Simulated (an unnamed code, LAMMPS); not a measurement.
# An extra electron or hole in glassy Na2MgSi3O8 (112 atoms), part 2 of 4

Does an extra electron or hole in glassy Na2MgSi3O8 (112 atoms) stay spread out, or do the atoms trap it?

unnamed code; Kohn-Sham DFT, RPBE, PAW (set soft_2), plane waves.

The cell: 8 Mg, 16 Na, 64 O and 24 Si. The quench rate of 10 K/ps is many orders above laboratory rates. The network of bonds at the start is that of the classical potential that made the cell. The Brillouin zone is sampled at Γ only, in a cell whose shortest periodic width is 11 Å.

So far. Step 2 (Single point at the start): The r.m.s. force at the start is 1.4 eV/Å. Step 3 (Relaxation): The relaxation converged after 14 steps, 11.2 eV below its start, with a largest force component of 0.046 eV/Å.

### 4. Single point at the relaxed geometry

One more single point at the end of the walk gives the fuller output and checks the residual forces.

Contents of input.yaml:

```yaml
crystal:
  lattice:
    - [11.20281, 0.0, 0.0]
    - [0.0, 11.20281, 0.0]
    - [0.0, 0.0, 11.20281]
  atoms:
    - { symbol: Mg, position: [0.49197, 0.62913, 0.19226] }
    - { symbol: Mg, position: [0.56261, 0.04605, 0.37998] }
    - { symbol: Mg, position: [0.37552, 0.04471, 0.60682] }
    - { symbol: Mg, position: [0.24619, 0.79487, 0.78325] }
    - { symbol: Mg, position: [0.70329, 0.80441, 0.31662] }
    - { symbol: Mg, position: [0.48678, 0.63235, 0.67985] }
    [... 100 atom lines left out ...]
    - { symbol: Si, position: [0.79824, 0.53473, 0.35109] }
    - { symbol: Si, position: [0.88302, 0.95827, 0.87801] }
    - { symbol: Si, position: [0.00179, 0.96274, 0.29189] }
    - { symbol: Si, position: [0.8181, 0.50067, 0.90086] }
    - { symbol: Si, position: [0.62029, 0.37133, 0.75743] }
    - { symbol: Si, position: [0.7191, 0.20162, 0.25702] }
kpoints:
  mp_grid: { grid: [1, 1, 1] }
hamiltonian:
  xc: rpbe
scf:
  occupations: { method: fixed }
output:
  forces: true
  stress: true
  populations: true
  dos:
    method: { smearing: { sigma: 0.1 } }
    de: 0.1
    projected: { site_lists: { Mg: [Mg], Na: [Na], O: [O], Si: [Si] } }
  eigenvalues: true
  write_density: true
  write_potential: true
  volumetric_format: npy
  elf: true
```

Launch:

```bash
dft run input.yaml --threads 4 --pin off --max-ram 8192MiB --backend cpu --events-out ev --progress --plain --runs-dir out
```

Numbers of over 12 decimals in the logs are rounded to 6 here.

Log:

```text
[...]
Crystal: 112 atoms, lattice volume = 1405.986 Å³
Basis set: ecut = 420 eV, 27609 PW (Γ), exchange–correlation on 150×150×150 points (8 copies of the dense FFT grid, shifted against one another)
Bands: 464, of which v1, the nominal top of the filled ones, is band 352 counted from 1 (351 counted from 0)
Symmetry: 1 space group operations
[...]
k-points: 1
[...]
SCF iter   1: F=—  HF=-91121.076894 eV  |F-HF|=—  |Δ(HF+E_count)|=         —  Δρ=4.92e-3  dr2=3.84e-1  ethr=1.77e-3  ⟨swp⟩=5.0  Hψ=1587  notcnv=0  defer=109
[...]
SCF iter  10: F=-91121.002474 eV  HF=-91121.002474 eV  |F-HF|=5.30e-9  |Δ(HF+E_count)|=   5.78e-8  Δρ=2.01e-6  dr2=4.93e-8  ethr=1.42e-11  ⟨swp⟩=21.0  Hψ=3934  notcnv=0
SCF 1 converged in 10 iterations: F = -91121.002474 eV  dr2 = 4.93e-8
[...]
SCF converged after 10 iterations
Free energy (F): -91121.002474 eV
[...]
Internal energy: -91121.002474 eV  (E = F + TS)
E sigma→0 (E₀):  -91121.002474 eV
Fermi energy:    5.193968 eV
[...]
--- Forces (eV/Å), atoms counted from 1 ---
  atom   1  Mg     0.02082411     0.02027600     0.00562476
  atom   2  Mg    -0.00341243    -0.00308622     0.00886163
  atom   3  Mg     0.00642717     0.00087670    -0.01067720
  atom   4  Mg     0.00746978    -0.01801195     0.00889187
  atom   5  Mg    -0.00642301    -0.00468962    -0.00055970
  atom   6  Mg    -0.01386225    -0.00561743    -0.00055619
  atom   7  Mg    -0.03230788     0.03512212    -0.00044455
  atom   8  Mg     0.02071371     0.01059311     0.00641917
  atom   9  Na    -0.00141396     0.00912399     0.00872730
  atom  10  Na     0.00272744     0.00470446    -0.00570649
  atom  11  Na    -0.00025290     0.00365381     0.00233871
  atom  12  Na     0.00378157    -0.00223734     0.00425692
  atom  13  Na     0.01289793     0.00075596     0.01514250
  atom  14  Na     0.00167255     0.00303409    -0.00575571
[...]
atom 111  Si    -0.00179390     0.00037315    -0.00255669
  atom 112  Si     0.01460568     0.01105031    -0.00319206
  max |Σ_I F_I| component: 1.97e-4 eV/Å
--- Stress (GPa, compression-positive) ---
        4.593185       1.182262       0.334142
        1.182264       2.636374       1.231161
        0.334141       1.231159       3.954021
  P = ⅓ Tr σ = 3.7279 GPa (37.279 kbar)
--- Band table (eV) ---
[...]
--- Löwdin populations: 112 sites ---
  site symbol       q [e]
     0     Mg      8.3528
     1     Mg      8.3632
     2     Mg      8.3683
[...]
111     Si      2.4259
  spilling = 0.009687 (of n_electrons = 704.000000)
```

Wall time 11 s (4 threads of AMD EPYC 9R45, shared host); peak memory 2.1 GiB; 40 s of CPU time.

The run gave:

- free energy: -91121.0025 eV
- free energy per atom: -813.5804 eV/atom
- SCF cycles: 10
- pressure: 3.728 GPa
- r.m.s. force component: 0.00905 eV/Å
- longest force: 0.04772 eV/Å
- Fermi energy: 5.194 eV
- gap (highest filled to lowest empty level): 2.938 eV
- spilling of the projection: 0.009687

Löwdin charges by element and coordination (they lack the spilled electrons, 0.061 e an atom on average):

```tsv
element	coordination	atoms	mean charge (e)	spread	least	most
Mg	all	8	1.64	0.0092	1.62	1.65
Mg	4	5	1.64	0.0086	1.63	1.65
Mg	5	2	1.63	0.0046	1.62	1.63
Mg	6	1	1.64	0	1.64	1.64
Na	all	16	0.794	0.0118	0.772	0.816
Na	4	1	0.816	0	0.816	0.816
Na	5	6	0.789	0.0108	0.774	0.801
Na	6	6	0.792	0.0104	0.772	0.806
Na	7	2	0.797	0.0029	0.794	0.800
Na	8	1	0.809	0	0.809	0.809
O	all	64	-0.923	0.117	-1.37	-0.771
O	2	8	-0.798	0.0173	-0.824	-0.771
O	3	21	-0.874	0.0862	-1.04	-0.802
O	4	30	-0.963	0.0928	-1.07	-0.810
O	5	5	-1.08	0.146	-1.37	-0.978
Si	all	24	1.67	0.054	1.57	1.77
```

States in the cell by windows of 1 eV, zero at the Fermi level; the larger projections on atomic orbitals stand beside the total:

```tsv
from (eV)	to (eV)	total	O p	Si p
-10	-9	12.2	8.2	0.9
-9	-8	14.7	10.4	1.7
-8	-7	24.6	18.5	4.4
-7	-6	12.4	9.5	2.0
-6	-5	48.1	38.3	4.9
-5	-4	61.5	53.2	3.6
-4	-3	69.9	64.4	2.2
-3	-2	75.4	71.2	1.6
-2	-1	44.6	42.5	0.8
-1	0	12.5	11.9	0.1
0	1	0.6	0.6	0.0
1	2	0.0	0.0	0.0
2	3	1.8	0.0	0.0
3	4	0.2	0.0	0.0
4	5	11.0	1.3	0.9
```

With fixed occupations the program's Fermi level is the highest filled level; weight inside the gap is the broadening of levels at its edges.

Between -26 and -10 eV lie 231 more states.

The stored curve holds about 608 of the 704 electrons; the rest, give or take the few that broadening carries across the Fermi level, lie in deeper levels below its range.

The levels nearest the highest filled one (over half full), pooled over k-points and spins:

```tsv
level less the highest filled one (eV)	occupation
-0.744	2
-0.643	2
-0.523	2
-0.395	2
-0.134	2
0	2
2.94	0
4.41	0
4.49	0
4.86	0
4.88	0
4.92	0
```

Valence density in the ac plane at fractional y = 0.483, with atoms of Mg and Na and O and Si within 0.2 Å of it. It is the smooth field of the valence electrons, not physical close to the nuclei.

Ten steps, logarithmic in the rise over the least value, from '0' (0 e/Å³) to '9' (21 e/Å³), each cell a mean:
```
11000000000000000000001233321222
42000011100023100000000122113455
52100011100023100000000121113577
42000011100000011110001233212456
10001110000000134431112343211122
00002210000000257752111333100000
00001100000000256642101111000000
00000000000000123321000000000000
00000000000000000000000000000000
00000000000000000000000000000000
41000000000000000000000001110135
84000000000000000000000123331379
73000000110000010000000135542268
10000001111111110000000134542112
00000000011222210000000123322111
10000000001344310000001121122333
21000000001344310000124432112454
21000000001222110000256652111333
11221000011010000001256642000111
23554201475200001111234421000001
25776313798400013443212210000001
24665211576300135764311222100000
12332100011000125664212344310000
00110000000000012332111345320000
```
Columns run along a (11.2 Å), rows up along c (11.2 Å). Atoms in or near the plane, at fractional coordinates: Mg at (0.98, 0.50), Na at (0.29, 0.13), O at (0.52, 0.75), O at (0.71, 0.24), O at (0.55, 0.08), O at (0.09, 0.13), O at (0.96, 0.88), Si at (0.82, 0.90).

Electrostatic potential energy in the ac plane at fractional y = 0.483, with atoms of Mg and Na and O and Si within 0.2 Å of it. With pseudopotentials it is smooth inside the atoms' cores, unlike the true potential.

Ten even steps from '_' (-37 eV) to '@' (10 eV), each cell a mean:
```
@@%%%%%%%%@@@@@@@@@@@@%%%%%%%%@@@@@@@@@@@@@@@@%%##++==++##@@@@@@
##%%%%%%%%@@@@@@@@@@@@%%##**##%%@@@@@@@@@@@@@@##==______++**----
--%%@@@@@@@@@@@@@@@@@@%%##**##%%@@@@@@@@@@@@@@##--______==::____
**@@@@@@@@@@@@@@@@@@@@@@%%%%@@@@@@@@@@@@@@@@@@%%**--::--##**--::
@@@@@@%%%%%%%%@@@@@@@@@@@@@@@@%%****%%@@@@@@@@##**####%%@@@@@@@@
@@@@@@%%####%%@@@@@@@@@@@@@@@@==____==%%%%@@@@%%##%%@@@@@@@@@@@@
@@@@@@%%%%%%%%@@@@@@@@@@@@@@@@++....++%%@@@@@@@@@@@@@@@@@@@@@@@@
@@@@@@@@%%@@@@@@@@@@@@@@@@@@@@@@%%##@@@@@@@@@@@@@@@@@@@@@@@@@@@@
@@@@@@@@@@@@@@@@@@@@@@@@@@@@@@@@@@@@@@@@@@@@@@@@@@@@@@@@@@@@@@@@
%%%%@@@@@@@@@@@@@@@@@@@@@@@@@@@@@@@@@@@@@@@@@@@@@@@@@@@@@@@@%%%%
==**%%%%@@@@@@@@@@@@@@@@@@@@@@@@@@@@@@@@@@@@@@@@@@@@@@@@@@##++::
__==##%%@@@@@@@@@@@@@@@@@@@@@@@@@@@@@@@@@@@@@@@@@@%%##%%%%++____
__++##%%@@@@@@@@@@@@@@%%%%@@@@@@@@@@@@@@@@@@@@@@%%==::++%%**..__
**##%%@@@@@@@@@@@@@@%%%%##%%%%@@@@@@@@@@@@@@@@@@##==--**%%%%**++
%%@@@@@@@@@@@@@@@@@@%%##++**##@@@@@@@@@@@@@@@@%%++----**%%%%%%%%
@@@@@@@@@@@@@@@@@@@@%%##==++##@@@@@@@@@@@@@@@@##--....++##%%##%%
@@@@@@@@@@@@@@@@@@@@@@%%****%%@@@@@@@@@@@@@@******==++##%%**==**
@@@@@@@@@@@@@@@@@@@@@@@@@@@@@@@@@@@@@@@@@@==____==%%%%%%@@%%##%%
%%%%@@@@@@@@@@@@%%%%%%@@@@@@@@@@@@@@@@@@%%==____++@@@@@@@@@@@@@@
%%##====##@@@@%%++::==##%%@@@@@@@@@@@@%%**++==**%%@@@@@@@@@@@@@@
@@==____::%%@@##..____++%%@@@@@@%%******--..--**%%@@@@@@@@@@@@@@
@@**::..++@@@@##==..--##%%@@@@@@--____====::==##%%@@@@@@@@@@@@@@
@@@@%%%%@@@@@@%%%%##%%%%@@@@@@@@==....**######%%****%%@@@@@@@@@@
@@%%%%%%%%@@@@@@@@@@@@@@@@@@@@@@@@%%%%@@@@@@@@%%++==##%%@@@@@@@@
```
Columns run along a (11.2 Å; values clipped at the 3rd and 97th percentile), rows up along c (11.2 Å). Atoms in or near the plane, at fractional coordinates: Mg at (0.98, 0.50), Na at (0.29, 0.13), O at (0.52, 0.75), O at (0.71, 0.24), O at (0.55, 0.08), O at (0.09, 0.13), O at (0.96, 0.88), Si at (0.82, 0.90).

The highest filled and lowest empty levels differ by 2.94 eV (at Γ alone); a semilocal functional tends to put such gaps too low. In a disordered cell it changes from sample to sample, and tail or defect levels can set it. Mean Löwdin charges: Mg +1.64, Na +0.79, O -0.92, Si +1.67 e (they miss 0.97 % of the electrons, so they add up to more than the cell's charge).

### 5. An extra electron, atoms held

The electron count changes by one with the atoms held: a vertical process, on a uniform background, with spin and a narrow Fermi–Dirac smearing. Its energy against the neutral cell hangs on the program's zero of potential.

Contents of input.yaml:

```yaml
crystal:
  lattice:
    - [11.20281, 0.0, 0.0]
    - [0.0, 11.20281, 0.0]
    - [0.0, 0.0, 11.20281]
  atoms:
    [... the 112 atom lines of step 4 ...]
total_charge: -1
kpoints:
  mp_grid: { grid: [1, 1, 1] }
hamiltonian:
  xc: rpbe
scf:
  occupations: { method: fermi_dirac, width: 0.01 }
  lower_state_search: "off"
output:
  forces: true
  stress: true
  populations: intrinsic
  dos:
    method: { smearing: { sigma: 0.08 } }
    de: 0.1
    projected: { site_lists: { Mg: [Mg], Na: [Na], O: [O], Si: [Si] } }
  eigenvalues: true
  write_density: true
  write_potential: true
  volumetric_format: npy
magnetization:
  spin_polarized: true
  initial_magnetization: 1
```

Log:

```text
[...]
Crystal: 112 atoms, lattice volume = 1405.986 Å³
Basis set: ecut = 420 eV, 27609 PW (Γ), exchange–correlation on 150×150×150 points (8 copies of the dense FFT grid, shifted against one another)
Bands: 465, of which v1, the nominal top of the filled ones, is band 353 counted from 1 (352 counted from 0)
Symmetry: 1 space group operations
[...]
k-points: 1
[...]
Starting moments: Σ|m| = 1 μB on 112 of 112 sites
[...]
SCF iter   1: F=—  HF=-91174.530672 eV  |F-HF|=—  |Δ(HF+E_count)|=         —  Δρ=4.95e-2 (↑4.86e-2 ↓4.95e-2)  dr2=1.80e2  dr2_m=1.37e-2  M=1.000 μB ∫|m|=1.006 μB  β_m=1.00  ethr=3.10e-3  ⟨swp⟩=6.0  Hψ=3872  notcnv=0  defer=74
[...]
spin=Collinear: Resta preconditioning applied to the charge; magnetization (m = ρ↑ − ρ↓) channel mixes plain (no charge-response kernel on spin).
SCF iter   2: F=—  HF=-91136.235324 eV  |F-HF|=—  |Δ(HF+E_count)|=         —  Δρ=2.91e-2 (↑2.89e-2 ↓2.91e-2)  dr2=7.22e1  dr2_m=1.73e-3  M=0.999 μB ∫|m|=1.055 μB  β_m=0.30  ethr=3.10e-3  ⟨swp⟩=2.5  Hψ=1691  notcnv=0  defer=214
[...]
SCF iter   8: F=—  HF=-91112.899625 eV  |F-HF|=—  |Δ(HF+E_count)|=   1.45e-2  Δρ=3.51e-4 (↑3.48e-4 ↓3.51e-4)  dr2=3.89e-3  dr2_m=3.10e-4  M=0.950 μB ∫|m|=1.005 μB  β_m=0.30  ethr=2.61e-6  ⟨swp⟩=3.0  Hψ=1442  notcnv=0  defer=212
[...]
spin-set hold released at iteration 8 (site moments contracting): the magnetisation degrees of freedom join the quasi-Newton model from the next iteration; the mixer history was flushed
SCF iter   9: F=—  HF=-91112.902745 eV  |F-HF|=—  |Δ(HF+E_count)|=   3.12e-3  Δρ=2.59e-4 (↑2.59e-4 ↓2.54e-4)  dr2=2.41e-3  dr2_m=1.70e-4  M=0.953 μB ∫|m|=1.009 μB  β_m=0.65  ethr=5.52e-7  ⟨swp⟩=2.0  Hψ=742  notcnv=0  defer=212
[...]
SCF iter  16: F=-91112.907596 eV  HF=-91112.907596 eV  |F-HF|=2.62e-10  |Δ(HF+E_count)|=   1.69e-7  Δρ=9.19e-7 (↑7.84e-7 ↓9.19e-7)  dr2=3.85e-8  dr2_m=5.96e-10  M=0.957 μB ∫|m|=1.013 μB  ethr=1.42e-11  ⟨swp⟩=9.0  Hψ=5260  notcnv=0
SCF 1 converged in 16 iterations: F = -91112.907596 eV  dr2 = 3.85e-8
[...]
SCF converged after 16 iterations
Magnetization: 0.9568 μB (352.9784 up, 352.0216 down)
Absolute magnetization: 1.0147 μB (∫|ρ↑−ρ↓|, with the PAW one-centre terms)
[...]
Per-site moments (μB) at R_I (Å): [(0.00125452, 0.813641), (0.00198761, 0.862360), (0.00297652, 0.826224), (0.00102546, 0.801486), (0.00104615, 0.793329), [...]
Free energy (F): -91112.907596 eV
[...]
Internal energy: -91112.905510 eV  (E = F + TS)
E sigma→0 (E₀):  -91112.906553 eV
Entropy (-TS):   -0.002086 eV (-0.019 meV/atom)
Fermi energy:    8.091610 eV
[...]
--- Forces (eV/Å), atoms counted from 1 ---
  atom   1  Mg     0.03431063     0.01153337     0.00975687
  atom   2  Mg    -0.00177391    -0.01013726     0.03885613
  atom   3  Mg    -0.08229457     0.02264784     0.00765394
  atom   4  Mg     0.00191081     0.01725216    -0.06748828
  atom   5  Mg     0.00246958     0.01273548     0.01389594
  atom   6  Mg    -0.02380653    -0.01503212     0.03014561
  atom   7  Mg     0.15366875    -0.04042155     0.14011932
  atom   8  Mg    -0.02216779    -0.03409582    -0.11176887
  atom   9  Na     0.02974428     0.08372701    -0.00359675
  atom  10  Na    -0.06664870    -0.03696550     0.01684311
  atom  11  Na     0.00743139     0.01200536    -0.00431617
  atom  12  Na     0.03345114    -0.02036460     0.02750789
  atom  13  Na     0.00262458    -0.02006376    -0.00935420
  atom  14  Na     0.01996109     0.03835934     0.00081748
[...]
atom 111  Si     0.07189359    -0.00706615     0.02914781
  atom 112  Si     0.05155927     0.01413196    -0.00250226
  max |Σ_I F_I| component: 2.67e-4 eV/Å
--- Stress (GPa, compression-positive) ---
        4.767419       1.096942       0.331549
        1.096944       2.915888       1.196229
        0.331549       1.196227       4.109510
  P = ⅓ Tr σ = 3.9309 GPa (39.309 kbar)
--- Band table (eV) ---
[...]
--- intrinsic populations: 112 sites ---
  site symbol       q [e]    m [muB]
     0     Mg      8.3642     0.0073
     1     Mg      8.3743     0.0072
     2     Mg      8.3902     0.0197
[...]
111     Si      2.4452     0.0024
  spilling = -0.000000 (of n_electrons = 705.000000)
```

Elapsed: 27 s, on 4 threads; peak memory 3.5 GiB; 1.7 min of CPU time.

An extra electron, atoms held: the energy stands 8.09 eV above that of the reference, with a moment of 0.96 μB.

The levels nearest the highest filled one (over half full), pooled over k-points and spins:

```tsv
level less the highest filled one (eV)	occupation
-3.05	1
-2.96	1
-2.96	1
0	0.978
0.0762	0.022
1.44	0
1.54	0
1.57	0
```

Spin density in the ac plane at fractional y = 0.483, with atoms of Mg and Na and O and Si within 0.2 Å of it.

Ten even steps from '0' (-0.43 × 1e-3 e/Å³) to '9' (8.70 × 1e-3 e/Å³), each cell a mean:
```
01111111111111000000111000011000
00111110111110011111111110010011
10111100001100001111111211000397
00111100011110000011111000110154
01111101111110000000110000010000
12221111111110001410110000011111
22332211111110000210111000011111
33443321111111000001111111111112
45565432111111110011111111111122
46776532211111111111111100111123
36887543211111111111111000001112
24786532111111100001111000000012
24775421111121100000111000210012
35554321011121100000111100100011
23443211111100000000011110000001
12222211110000000000000111110000
01122111110000001100000001110010
01111111110000001110002300110000
00000111110000001110001200010000
00100000000000000000000000011111
01530000011000000000001000001111
00210000010010000131011000001111
10000011111111000120010000001111
11111111111111000000000001001111
```
Columns run along a (11.2 Å), rows up along c (11.2 Å). Atoms in or near the plane, at fractional coordinates: Mg at (0.98, 0.50), Na at (0.29, 0.13), O at (0.52, 0.75), O at (0.71, 0.24), O at (0.55, 0.08), O at (0.09, 0.13), O at (0.96, 0.88), Si at (0.82, 0.90).

(Part 2 of 4 ends here.)

[Logs are printed without paths, hosts, clocks, repeated set-up lines and the standing remarks that a program may print on its own settings, such as how far it seeks lower states.]

[Hosts, paths, dates, database ids (printed as entryN), source tags and the programs' standing remarks are cut or masked in the printed files.]
